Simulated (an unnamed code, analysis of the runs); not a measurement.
# Scatterers in a linear Au chain, part 3 of 3

Which defect blocks the current most, and in which spin?

unnamed code; DFT LDA, plane waves, PAW; relaxation of a chain's period (the session's first sound run).

So far, conductance of the junction (G₀): step 5 (transmission, 14 atoms, defect Li placed at the side, bridge site) 0.947; step 8 (transmission between the leads, 13 atoms, defect two Au replaced by K, 2 …) 0.00902; step 11 (transmission between the leads, 13 atoms, defect one Au replaced by Zn) 1.04.

### 12. Conductance and thermopower from T(E), 13 atoms (run 2) (continued)

T(E) held rigid; rough near sharp steps of T(E). Table of thermopower at 300 K by shift of the leads' level:

```csv
shift of the leads' level (eV),thermopower at 300 K (μV/K)
-1.6,-0.887
-1.4,12.7
-1.2,-15.3
-1.0,0.542
-0.8,1.47
-0.6,1.31
-0.4,0.541
-0.2,1.14
0.0,5.99
0.2,0.121
0.4,0.178
0.6,0.194
0.8,0.180
1.0,0.153
1.2,0.125
1.4,0.102
1.6,0.0871
```

The two levels move by half the bias each and T(E) is held rigid. The current from the zero-bias T(E) by bias:

```csv
bias (V),current from the zero-bias T(E) (μA)
0.000,0
0.100,7.99
0.200,16.0
0.300,24.0
0.400,32.0
0.500,39.9
0.600,47.9
0.700,55.9
0.800,63.9
0.900,72.0
1.000,80.0
1.100,88.0
1.200,96.1
1.300,104
1.400,112
1.500,121
1.600,129
1.700,137
1.800,145
1.900,154
2.000,162
```

The thermopower is 5.99 μV/K. The Lorenz ratio is 1.01, where the Wiedemann-Franz law gives 1. Moving the level by up to 0.1 eV either way gives -1.1 to 6.0 μV/K.

### 13. The same system on other settings

This step: DFT LDA, plane waves, PAW; transmission of a junction in a chain; changed: output.transmission.e_range = [-0.02, 0.02], output.transmission.de = 0.01, scf.max_iter = 50 (unnamed code).

System of this step: linear Au chain, Li placed at the side, bridge site. The cell holds 14 atoms: 13 Au and 1 Li. Its edges and angles: a = 7.500 Å, b = 7.500 Å, c = 32.369 Å, α = 90.0°, β = 90.0°, γ = 90.0°. Regions: held atoms, 7 atoms (7 Au); free atoms, 7 atoms (6 Au and 1 Li). Vacuum lies along a and b. The structure's axis is c.

The input of the transmission run (Li placed at the side, bridge site) is made doubtful on purpose. The ELF is not written this time.

The input, input.yaml:

```yaml
crystal:
  lattice:
    - [7.5, 0.0, 0.0]
    - [0.0, 7.5, 0.0]
    - [0.0, 0.0, 32.3694011946]
  atoms:
    - { symbol: Au, position: [0.5, 0.5, 0.0] }
    - { symbol: Au, position: [0.5, 0.5, 0.076923077] }
    - { symbol: Au, position: [0.5, 0.5, 0.153846154] }
    - { symbol: Au, position: [0.5, 0.5, 0.230769231] }
    - { symbol: Au, position: [0.5, 0.3875559744, 0.3054599027] }
    - { symbol: Au, position: [0.5, 0.4830258774, 0.3813120336] }
    - { symbol: Au, position: [0.5, 0.4079366909, 0.459113842] }
    - { symbol: Au, position: [0.5, 0.4080356029, 0.5407721723] }
    - { symbol: Au, position: [0.5, 0.4823430539, 0.6186067224] }
    - { symbol: Au, position: [0.5, 0.38794029, 0.6945189426] }
    - { symbol: Au, position: [0.5, 0.5, 0.769230769] }
    - { symbol: Au, position: [0.5, 0.5, 0.846153846] }
    - { symbol: Au, position: [0.5, 0.5, 0.923076923] }
    - { symbol: Li, position: [0.5, 0.6808526686, 0.4999258489] }
kpoints:
  mp_grid: { grid: [1, 1, 4] }
scf:
  occupations: { method: fermi_dirac, width: 0.05 }
  max_iter: 50
hamiltonian:
  xc: lda
output:
  transmission:
    e_range: [-0.02, 0.02]
    de: 0.01
    kmesh: [1, 1]
    reduced_basis: true
    leads: [[12, 0]]
  dos: { projected: true, e_range: [-4, 3] }
  write_potential: true
  write_density: true
  volumetric_format: npy
```

Run with:

```console
$ dft run input.yaml --threads 4 --pin off --max-ram 8192MiB --backend cpu --events-out ev --progress --plain --runs-dir out
```

Run time: 25 s. Hardware: 4 threads of Intel Xeon Platinum 8375C at 2.90GHz (Ice Lake), shared host; peak memory 3.1 GiB.

Residual by cycle:

cycle, log10 residual and a bar from the least value:
```
        1        0.1 ##############################
        2       -0.7 ###########################
        4       -2.0 #####################
        5       -2.7 ##################
        6       -3.1 ################
        7       -3.4 ###############
        9       -4.2 ############
       10       -5.0 #########
       11       -5.7 #####
       12       -6.3 ###
       14       -6.7 #
       15       -7.0
```

The run finished. A setting was moved off its sound value on purpose, so it serves as a test and not as the result.

The fault put into the input: a range too narrow for a conductance (output.transmission.e_range = [-0.02, 0.02] and output.transmission.de = 0.01).

### 14. Results

| Quantity | Value |
| --- | --- |
| conductance of the perfect wire | 2.21 G₀ |
| conductance, Li placed at the side, bridge site | 0.947 G₀ |
| thermopower, Li placed at the side, bridge site | -3.41 μV/K |
| conductance, two Au replaced by K, 2 periods apart | 0.00902 G₀ |
| thermopower, two Au replaced by K, 2 periods apart | 12.4 μV/K |
| conductance, one Au replaced by Zn | 1.04 G₀ |
| thermopower, one Au replaced by Zn | 5.99 μV/K |

What this shows: Summed over the computed window, 53 % of the lead's open channels pass the defect; the conductance at 300 K is 0.947 G₀. With Li placed at the side, bridge site, 39 % of the conductance of that run's own lead (2.46 G₀) is left, but 43 % of the perfect wire's own run (2.21 G₀): the two leads differ, so the share is not well defined. With two Au replaced by K, 2 periods apart, 0 % of the conductance of that run's own lead (2.18 G₀) is left, so it blocks most of the current. With one Au replaced by Zn, 57 % of the conductance of that run's own lead (1.82 G₀) is left, but 47 % of the perfect wire's own run (2.21 G₀): the two leads differ, so the share is not well defined. Transport is coherent and elastic here: the atoms are frozen, so scattering by vibrations plays no part. In 1 junction run the lead taken from the cell conducts 1.82 G₀ against 2.21 G₀ for the perfect chain's own run, a sign of another magnetic state or a shifted level there. With Li placed at the side, bridge site several atoms of the wire itself moved far in the relaxation, so the changed stretch between the held leads may scatter as well as the defect. Adsorbates are named by the site where they were placed; the distances after each relaxation show where they ended. The free region is short: held atoms still bear up to 0.8 eV/Å after a relaxation. Spin-orbit coupling is left out, which matters for the bands of heavy atoms. In 1 run the program finds the step of the lead's Hamiltonian too large, so longer leads may change the transmission. One term of the program's error estimate for a conductance, of a junction or of the perfect wire, reaches 20 % in this session. The adsorbed Li moved by 0.9 Å in the relaxation, so the site named is where it was put. A cell with an odd number of electrons ran without spin; a level of the scatterer near the Fermi level could split if spin were allowed. Conductances of a perfect chain off the multiples of half a G0 come from band edges within the thermal window; the square box also splits pairs of bands that an isolated chain keeps degenerate, which moves such edges. The lead's cell of one atom keeps the chain straight and evenly spaced; a zigzag or dimerised form may lie lower.

[Logs are printed without paths, hosts, clocks, repeated set-up lines and the standing remarks that a program may print on its own settings, such as how far it seeks lower states.]

[Hosts, paths, dates, database ids (printed as entryN), source tags and the programs' standing remarks are cut or masked in the printed files.]
